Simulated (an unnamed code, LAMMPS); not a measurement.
# Glassy ZnIn2Ga2O7 (108 atoms): cost and accuracy of settings, part 3 of 3

One fixed geometry of glassy ZnIn2Ga2O7 (108 atoms) is solved on a ladder of settings. A setting counts as converged where the r.m.s. difference of forces stays under 1 % of the r.m.s. force.

unnamed code; Kohn-Sham DFT, PBE, PAW (set soft_2), plane waves.

The cell: 18 Ga, 18 In, 63 O and 9 Zn. The quench rate of 10 K/ps is many orders above laboratory rates. The starting topology of bonds comes from the classical model. Sampling is at Γ alone, for a cell whose shortest periodic width is 11 Å.

So far. Step 8 (Cutoff 300 eV): Forces differ from the reference by 64 meV/Å r.m.s., 8.7 % of their size, far over a tolerance of 1 %; the energy by +286 meV/atom, the pressure by -0.64 GPa and the gap by -0.030 eV. The setting is coarser than the default on purpose. Step 9 (RPW86 exchange with PBE correlation+rVV10): Forces differ from the reference by 79 meV/Å r.m.s., 11 % of their size; the pressure by +2.1 GPa and the gap by -0.14 eV.

### Step 10. All settings compared

Each row is set against the plane-wave reference (Kohn-Sham DFT, PBE, PAW (set soft_2), plane waves; r.m.s. force component 0.736 eV/Å). Energies are set beside the reference only for runs with its functional, potentials and electron count. The program adds a Pulay correction for the finite basis to its stress, so pressure follows the cutoff otherwise than in a code without one. Times are for 4 threads of Arm Neoverse V1, shared host. The reference's time includes ELF and grids, which some other runs skip.

| run | Δ force, r.m.s. (meV/Å) | share of r.m.s. force (%) | Δ energy (meV/atom) | Δ pressure (GPa) | Δ gap (eV) | cycles | time | host memory (GiB) |
| --- | --- | --- | --- | --- | --- | --- | --- | --- |
| reference | - | - | - | - | - | 11 | 48 s | 2.3 |
| functional RPBE | 45.4 | 6.16 | - | 4.37 | 0.0921 | 11 | 43 s | 2.3 |
| cutoff 600 eV | 1.26 | 0.172 | -4.93 | -0.0263 | 0.0017 | 11 | 73 s | 3.5 |
| support functions low | 1.43 | 0.194 | -5.95 | -0.0229 | 0.0022 | 16 | 4.7 min | 3.6 |
| functional r2SCAN (500 eV) | 90.1 | 12.2 | - | -6.72 | 0.476 | 11 | 92 s | 4.1 |
| cutoff 300 eV | 64.1 | 8.71 | 286 | -0.642 | -0.0303 | 11 | 31 s | 1.5 |
| rPW86 exchange with PBE correlation+rVV10 | 78.6 | 10.7 | - | 2.08 | -0.138 | 12 | 66 s | 2.8 |

### Step 11. The reference in detail

The comparisons rest on this run, so its electronic structure is set out here.

Neighbours are counted within 2.50 Å (O-Ga), 2.77 Å (O-In), 2.50 Å (O-Zn).

Length of the force by element and coordination:

| element | coordination | atoms | mean length of the force (eV/Å) | spread | least | most |
| --- | --- | --- | --- | --- | --- | --- |
| Ga | all | 18 | 0.874 | 0.496 | 0.159 | 1.93 |
| Ga | 5 | 3 | 1.15 | 0.588 | 0.399 | 1.84 |
| Ga | 6 | 15 | 0.820 | 0.456 | 0.159 | 1.93 |
| In | all | 18 | 1.32 | 0.386 | 0.760 | 1.95 |
| In | 5 | 9 | 1.33 | 0.411 | 0.855 | 1.95 |
| In | 6 | 8 | 1.28 | 0.367 | 0.760 | 1.74 |
| In | 7 | 1 | 1.58 | 0 | 1.58 | 1.58 |
| O | all | 63 | 1.25 | 0.539 | 0.322 | 2.85 |
| O | 3 | 14 | 1.24 | 0.625 | 0.322 | 2.33 |
| O | 4 | 44 | 1.24 | 0.531 | 0.417 | 2.85 |
| O | 5 | 5 | 1.29 | 0.281 | 0.830 | 1.58 |
| Zn | all | 9 | 0.831 | 0.309 | 0.501 | 1.32 |
| Zn | 3 | 2 | 0.761 | 0.189 | 0.572 | 0.950 |
| Zn | 4 | 4 | 0.912 | 0.380 | 0.501 | 1.32 |
| Zn | 5 | 2 | 0.901 | 0.169 | 0.732 | 1.07 |
| Zn | 6 | 1 | 0.501 | 0 | 0.501 | 0.501 |

Löwdin charges by element and coordination (they lack the spilled electrons, 0.036 e an atom on average):

| element | coordination | atoms | mean charge (e) | spread | least | most |
| --- | --- | --- | --- | --- | --- | --- |
| Ga | all | 18 | 0.967 | 0.0262 | 0.894 | 0.999 |
| Ga | 5 | 3 | 0.984 | 0.0062 | 0.976 | 0.991 |
| Ga | 6 | 15 | 0.964 | 0.0274 | 0.894 | 0.999 |
| In | all | 18 | 1.17 | 0.039 | 1.09 | 1.22 |
| In | 5 | 9 | 1.18 | 0.0299 | 1.13 | 1.22 |
| In | 6 | 8 | 1.16 | 0.0451 | 1.09 | 1.22 |
| In | 7 | 1 | 1.20 | 0 | 1.20 | 1.20 |
| O | all | 63 | -0.763 | 0.0888 | -1.06 | -0.619 |
| O | 3 | 14 | -0.788 | 0.0772 | -0.918 | -0.650 |
| O | 4 | 44 | -0.755 | 0.0891 | -1.06 | -0.619 |
| O | 5 | 5 | -0.758 | 0.102 | -0.905 | -0.659 |
| Zn | all | 9 | 1.50 | 0.0177 | 1.47 | 1.53 |
| Zn | 3 | 2 | 1.48 | 0.0082 | 1.47 | 1.49 |
| Zn | 4 | 4 | 1.49 | 0.0125 | 1.47 | 1.51 |
| Zn | 5 | 2 | 1.52 | 0.0059 | 1.52 | 1.53 |
| Zn | 6 | 1 | 1.50 | 0 | 1.50 | 1.50 |

States in the cell by windows of 1 eV, zero at the Fermi level; the larger projections on atomic orbitals stand beside the total:

| from (eV) | to (eV) | total | O p | Zn d | O s | In d | Ga d |
| --- | --- | --- | --- | --- | --- | --- | --- |
| -18 | -17 | 62.0 | 0.2 | 0.2 | 46.9 | 3.5 | 2.6 |
| -17 | -16 | 2.9 | 0.0 | 0.0 | 2.1 | 0.3 | 0.1 |
| -16 | -15 | 0.0 | 0.0 | 0.0 | 0.0 | 0.0 | 0.0 |
| -15 | -14 | 23.8 | 0.3 | 0.0 | 0.2 | 0.5 | 22.7 |
| -14 | -13 | 231.1 | 4.6 | 0.1 | 2.0 | 85.8 | 137.4 |
| -13 | -12 | 99.2 | 1.9 | 0.1 | 5.5 | 78.2 | 12.2 |
| -12 | -11 | 5.8 | 0.2 | 0.0 | 0.8 | 4.2 | 0.4 |
| -11 | -8 | 0.0 | 0.0 | 0.0 | 0.0 | 0.0 | 0.0 |
| -8 | -7 | 13.2 | 7.3 | 1.1 | 0.3 | 0.2 | 0.2 |
| -7 | -6 | 51.7 | 21.7 | 18.5 | 1.1 | 0.5 | 0.3 |
| -6 | -5 | 78.5 | 26.8 | 40.2 | 1.5 | 0.5 | 0.3 |
| -5 | -4 | 67.0 | 35.6 | 18.0 | 1.7 | 0.5 | 0.3 |
| -4 | -3 | 60.2 | 44.4 | 4.6 | 1.4 | 0.6 | 0.4 |
| -3 | -2 | 73.6 | 62.3 | 2.7 | 0.9 | 0.8 | 0.5 |
| -2 | -1 | 89.6 | 81.0 | 2.5 | 0.6 | 1.1 | 0.6 |
| -1 | 0 | 34.3 | 31.3 | 1.5 | 0.1 | 0.4 | 0.1 |
| 0 | 1 | 2.0 | 0.1 | 0.0 | 0.5 | 0.0 | 0.0 |
| 1 | 2 | 0.0 | 0.0 | 0.0 | 0.0 | 0.0 | 0.0 |
| 2 | 3 | 6.6 | 1.9 | 0.0 | 0.9 | 0.0 | 0.0 |
| 3 | 4 | 11.9 | 3.4 | 0.0 | 1.5 | 0.0 | 0.0 |
| 4 | 5 | 26.5 | 7.1 | 0.0 | 2.5 | 0.0 | 0.0 |

Between -20 and -18 eV lie 61 more states.

The levels nearest the highest filled one (over half full), pooled over k-points and spins:

| level less the highest filled one (eV) | occupation |
| --- | --- |
| -0.167 | 2 |
| -0.139 | 2 |
| -0.122 | 2 |
| -0.0781 | 2 |
| -0.0476 | 2 |
| 0 | 2 |
| 0.978 | 0 |
| 3.00 | 0 |
| 3.18 | 0 |
| 3.40 | 0 |
| 3.52 | 0 |
| 3.74 | 0 |

ELF in the bc plane at fractional x = 0.450, with atoms of Ga and In and O and Zn within 0.2 Å of it. It is the smooth field of the valence electrons, not physical close to the nuclei.

Ten even steps from '0' (0.00) to '9' (0.82), each cell a mean:
```
0000123443200035541012466520011
1111158998510157762112223200000
1001169889620146752221121000001
0000149998410023421200012146531
1001125653110000011210021499983
1111000101344200012122222698896
1011110015898620134321101699985
1147873016999721134420000146642
1389997204676321111100144211111
1398588301222100110001699852100
1379997200111000111003886893100
1136762014652111111002787993111
5311110169997311233211378841356
9830001389779511355311123203899
9941111259898411233211111105985
9721100125663211111111122103899
4211100111111000111013578621366
0244311112321000110026978961000
3799841125652112110038967962111
5987972125763111210026998622221
3898951112442001110002343220002
1478621001110000000000001120002
1122110001110000000001233222122
0000111001110001110002577421111
```
Columns run along b (10.9 Å), rows up along c (10.9 Å). Atoms in or near the plane, at fractional coordinates: Ga at (0.46, 0.56), Ga at (0.46, 0.28), Ga at (0.96, 0.58), In at (0.69, 0.84), In at (0.91, 0.11), O at (0.76, 0.23), O at (0.09, 0.17), O at (0.34, 0.42), O at (0.13, 0.60), O at (0.78, 0.54), O at (0.97, 0.39), Zn at (0.06, 0.84).

Valence density in the bc plane at fractional x = 0.450, with atoms of Ga and In and O and Zn within 0.2 Å of it. It is the smooth field of the valence electrons, not physical close to the nuclei.

Ten steps, logarithmic in the rise over the least value, from '_' (0 e/Å³) to '@' (28 e/Å³), each cell a mean:
```
__________..::::::..________________________........__________
....::......--++==--..________......__....::::....____________
--****==::::==****==..________........::==++++--..__________..
==@@@@**::::--====--..______________..==**####++::............
--**##==............________________..--++##**==::..--====--::
..::::..____________......__________....------::..::==****==::
__________________..::--::..________........______..--++==--..
..__..::::..______..--==--::..______....____________..::::::..
::..--==++==::..__..::----::::::..____________..........--====
++::==**##++--..____....::++##**::..________..--==--::::**@@@@
==::--==++==::..______..::##@@##--..______..--++****--::++%%%%
........::....____..::::::--++==::..______..--++**++--..::----
::..____________..--++==--..................::------......::::
==::..________..::++****==....__........::--==::....__..::==++
++--......::::::::==++++--..............--++**--..____..--****
==::....==####==..::::::::----::..........----::..____..::==++
........==####==........--##@@##--..____....::----..____....::
__....::::----::........--##@@##--..______::==**++==..________
..::====--::..__......::::--==--..________::++****==::......__
::==****++::..__....::..........__________..--====--::--==--::
::--++++==::............____________________......::==**##**--
....::::::::--++++::..____________________________..==####**==
..______..::++####--..__________________________....::==++==::
__________..--++==::..______________________................__
```
Columns run along b (10.9 Å), rows up along c (10.9 Å). Atoms in or near the plane, at fractional coordinates: Ga at (0.46, 0.56), Ga at (0.46, 0.28), Ga at (0.96, 0.58), In at (0.69, 0.84), In at (0.91, 0.11), O at (0.76, 0.23), O at (0.09, 0.17), O at (0.34, 0.42), O at (0.13, 0.60), O at (0.78, 0.54), O at (0.97, 0.39), Zn at (0.06, 0.84).

Mean Löwdin charges: Ga +0.97, In +1.17, O -0.76, Zn +1.50 e (they miss 0.41 % of the electrons, so they add up to more than the cell's charge).

### Step 12. Distances and neighbours

Bonds and neighbours are counted at the geometry of the runs.

Density 6.34 g/cm³, 11.93 Å³ an atom.

Pair distribution functions g(r), in bins of 0.2 Å:

| r (Å) | total | O-O | O-Ga | O-In | O-Zn | Ga-Ga | Ga-In |
| --- | --- | --- | --- | --- | --- | --- | --- |
| 1.80 | 0.54 | 0.00 | 2.23 | 0.00 | 1.03 | 0.00 | 0.00 |
| 2.00 | 2.74 | 0.00 | 6.59 | 5.00 | 4.95 | 0.00 | 0.00 |
| 2.20 | 1.41 | 0.00 | 2.29 | 3.98 | 1.93 | 0.00 | 0.00 |
| 2.40 | 0.24 | 0.00 | 0.48 | 0.57 | 0.33 | 0.00 | 0.00 |
| 2.60 | 0.65 | 1.59 | 0.06 | 0.34 | 0.14 | 0.00 | 0.00 |
| 2.80 | 1.29 | 3.19 | 0.00 | 0.12 | 0.69 | 2.81 | 0.00 |
| 3.00 | 1.52 | 2.42 | 0.45 | 0.30 | 0.40 | 5.20 | 2.46 |
| 3.20 | 1.00 | 1.52 | 0.36 | 0.26 | 0.53 | 1.51 | 1.73 |
| 3.40 | 0.88 | 0.49 | 0.83 | 0.67 | 0.70 | 1.96 | 2.73 |
| 3.60 | 0.98 | 0.72 | 0.98 | 0.80 | 0.97 | 2.21 | 1.22 |
| 3.80 | 0.95 | 0.61 | 1.10 | 0.91 | 0.74 | 2.45 | 1.41 |
| 4.00 | 0.97 | 1.00 | 0.91 | 1.02 | 1.35 | 1.01 | 0.69 |
| 4.20 | 0.92 | 0.65 | 1.55 | 1.05 | 1.02 | 0.35 | 0.45 |
| 4.40 | 0.90 | 0.57 | 1.68 | 1.21 | 1.03 | 0.32 | 0.00 |
| 4.60 | 1.21 | 0.85 | 1.77 | 1.79 | 1.80 | 0.00 | 0.44 |
| 4.80 | 1.06 | 0.99 | 1.30 | 1.38 | 0.98 | 0.42 | 0.48 |
| 5.00 | 1.04 | 1.14 | 1.00 | 1.03 | 1.24 | 0.89 | 0.51 |
| 5.20 | 1.01 | 1.27 | 0.73 | 0.95 | 0.80 | 0.94 | 1.22 |

Bonds by pair of elements; cutoffs follow the first minimum of g(r), held within bounds set by covalent radii, and pairs that aren't listed don't count as bonded:

| pair A-B | cutoff (Å) | bonds | mean length (Å) | spread (Å) | shortest (Å) | B about A | A about B |
| --- | --- | --- | --- | --- | --- | --- | --- |
| O-Ga | 2.5 | 105 | 2.04 | 0.139 | 1.80 | 1.67 | 5.83 |
| O-In | 2.77 | 100 | 2.15 | 0.147 | 1.94 | 1.59 | 5.56 |
| O-Zn | 2.5 | 38 | 2.05 | 0.12 | 1.88 | 0.603 | 4.22 |

How many atoms have how many bonded neighbours:

| element | mean | 3 | 4 | 5 | 6 | 7 |
| --- | --- | --- | --- | --- | --- | --- |
| Ga | 5.83 | 0 | 0 | 3 | 15 | 0 |
| In | 5.56 | 0 | 0 | 9 | 8 | 1 |
| O | 3.86 | 14 | 44 | 5 | 0 | 0 |
| Zn | 4.22 | 2 | 4 | 2 | 1 | 0 |

Oxygen atoms by the number of network formers (Si, P, Ge, B, Al, As, Ga) bound to them:

| network formers bound to O | O atoms | per cent |
| --- | --- | --- |
| 0 | 14 | 22.2 |
| 1 | 18 | 28.6 |
| 2 | 12 | 19 |
| 3 | 13 | 20.6 |
| 4 | 6 | 9.5 |

Network units: each former by its oxygen neighbours and how many of them bridge to another former:

| former | O neighbours | bridging O | atoms |
| --- | --- | --- | --- |
| Ga | 5 | 3 | 1 |
| Ga | 5 | 4 | 2 |
| Ga | 6 | 2 | 1 |
| Ga | 6 | 4 | 1 |
| Ga | 6 | 5 | 8 |
| Ga | 6 | 6 | 5 |

First main peaks of g(r), for some of the pairs, lie near 2.8 Å (O-O), 2.0 Å (O-Ga), 2.1 Å (O-In), 2.0 Å (O-Zn) and 3.0 Å (Ga-Ga). With the cutoffs above, 83 % of Ga atoms have 6, 50 % of In atoms have 5, 70 % of O atoms have 4 and 44 % of Zn atoms have 4 bonded neighbours. Counting bonds to Ga alone, not to In and Zn, 19 % of the oxygens join two of these atoms and 29 % one; 21 % join three; 10 % join four; 22 % join none. The commonest Ga unit has 6 oxygens, 5 of them shared with other formers (8 of 18 atoms).

Local excerpt of 12 atoms (numbers count through the whole input) about O93, which bears the longest force; x, y, z are measured from there.

| atom | x | y | z | distance (Å) | bonds | Löwdin charge (e) | Fx | Fy | Fz (eV/Å) |
| --- | --- | --- | --- | --- | --- | --- | --- | --- | --- |
| O93 | 0.00 | 0.00 | 0.00 | 0.00 | 4 | -0.82 | 0.91 | -2.41 | 1.21 |
| Zn108 | 0.26 | -0.95 | 1.72 | 1.98 | 3 | 1.49 | -0.80 | -0.01 | -0.52 |
| In23 | 0.22 | 1.84 | -0.92 | 2.07 | 5 | 1.18 | 0.12 | 1.77 | 0.05 |
| Ga10 | 1.03 | -1.13 | -1.50 | 2.14 | 6 | 0.92 | -0.13 | -0.07 | -0.48 |
| In19 | -2.06 | -0.21 | -0.65 | 2.17 | 6 | 1.14 | 0.00 | -1.35 | -0.30 |
| O49 | -0.98 | -1.27 | -2.17 | 2.71 | 4 | -0.66 | 0.50 | -0.29 | -0.22 |
| O75 | 0.86 | 0.82 | -2.49 | 2.76 | 4 | -0.67 | -0.18 | -1.26 | -1.93 |
| O80 | -0.67 | 2.76 | 0.70 | 2.93 | 4 | -0.82 | -0.39 | 1.04 | 0.24 |
| O61 | -1.74 | 1.99 | -1.51 | 3.04 | 4 | -0.81 | -1.11 | 0.95 | -1.25 |
| O99 | -2.96 | 0.64 | 1.03 | 3.20 | 5 | -0.90 | -0.13 | 0.66 | 1.37 |
| O44 | 2.91 | -0.44 | -1.32 | 3.22 | 3 | -0.67 | -0.18 | 0.24 | 1.20 |
| O57 | 1.29 | -2.92 | -0.56 | 3.24 | 3 | -0.72 | -1.26 | 1.51 | -0.28 |

The column of bonds counts only the pairs O-Ga within 2.50 Å, O-In within 2.77 Å, O-Zn within 2.50 Å; other neighbours, such as metal atoms beside each other in a compound, aren't counted, and periodic images can show an atom twice.

### Step 13. Results

| Property | Result |
| --- | --- |
| free energy per atom | -2171.0216 eV/atom |
| pressure | 9.59 GPa |
| r.m.s. force component | 0.7365 eV/Å |
| gap (highest filled to lowest empty level) | 0.978 eV |
| wall time of the 7 DFT runs | 11 min |

In words: Tightening the reference moves its forces by 0.17 % with a cutoff of 600 eV, within the tolerance. No finished run tests a denser k-mesh on its own, so convergence there is open. Of the other numerical variants, support functions low (0.19 %) stays within 1 % of the reference; cutoff 300 eV (8.7 %) lies over 1 %. Among the changes of functional, dispersion, potentials or spin set against this reference, functional r2SCAN (500 eV) moves the forces most, by 90 meV/Å r.m.s. (12 %). At 108 atoms the run with support functions low takes roughly 5.9 times the time of plane waves (whose run also made extra analyses, so the like-for-like ratio is larger), in 16 SCF cycles against 11. Differences between support functions and plane waves include what basis error the plane-wave run still has.

Between filled and empty levels lie 0.978 eV (at Γ alone); a semilocal functional tends to put such gaps too low. In a disordered cell it changes from sample to sample, and tail or defect levels can set it. With the cutoffs above, 83 % of Ga atoms have 6, 50 % of In atoms have 5, 70 % of O atoms have 4 and 44 % of Zn atoms have 4 bonded neighbours.

Caveats: The force components of 0.74 eV/Å r.m.s. reflect the temperature of the frame as well as the gap between the generating potential and DFT. The pressure of 9.6 GPa is that of one thermal frame, in which the classical model's bond lengths enter as well as the volume, without the kinetic term.

Calculation beside experiment:

| quantity | measured | this cell | difference | method of the measurement |
| --- | --- | --- | --- | --- |
| optical gap | 3.63 eV | 0.978 eV | -2.65 eV | UV-vis absorption, Tauc plot |

The network comes from the model that made the cell; DFT did not move the atoms, so distances and counts test that model. An optical gap and a spacing of Kohn–Sham levels are different quantities.

[Logs are printed without paths, hosts, clocks, repeated set-up lines and the standing remarks that a program may print on its own settings, such as how far it seeks lower states.]

[Hosts, paths, dates, database ids (printed as entryN), source tags and the programs' standing remarks are cut or masked in the printed files.]
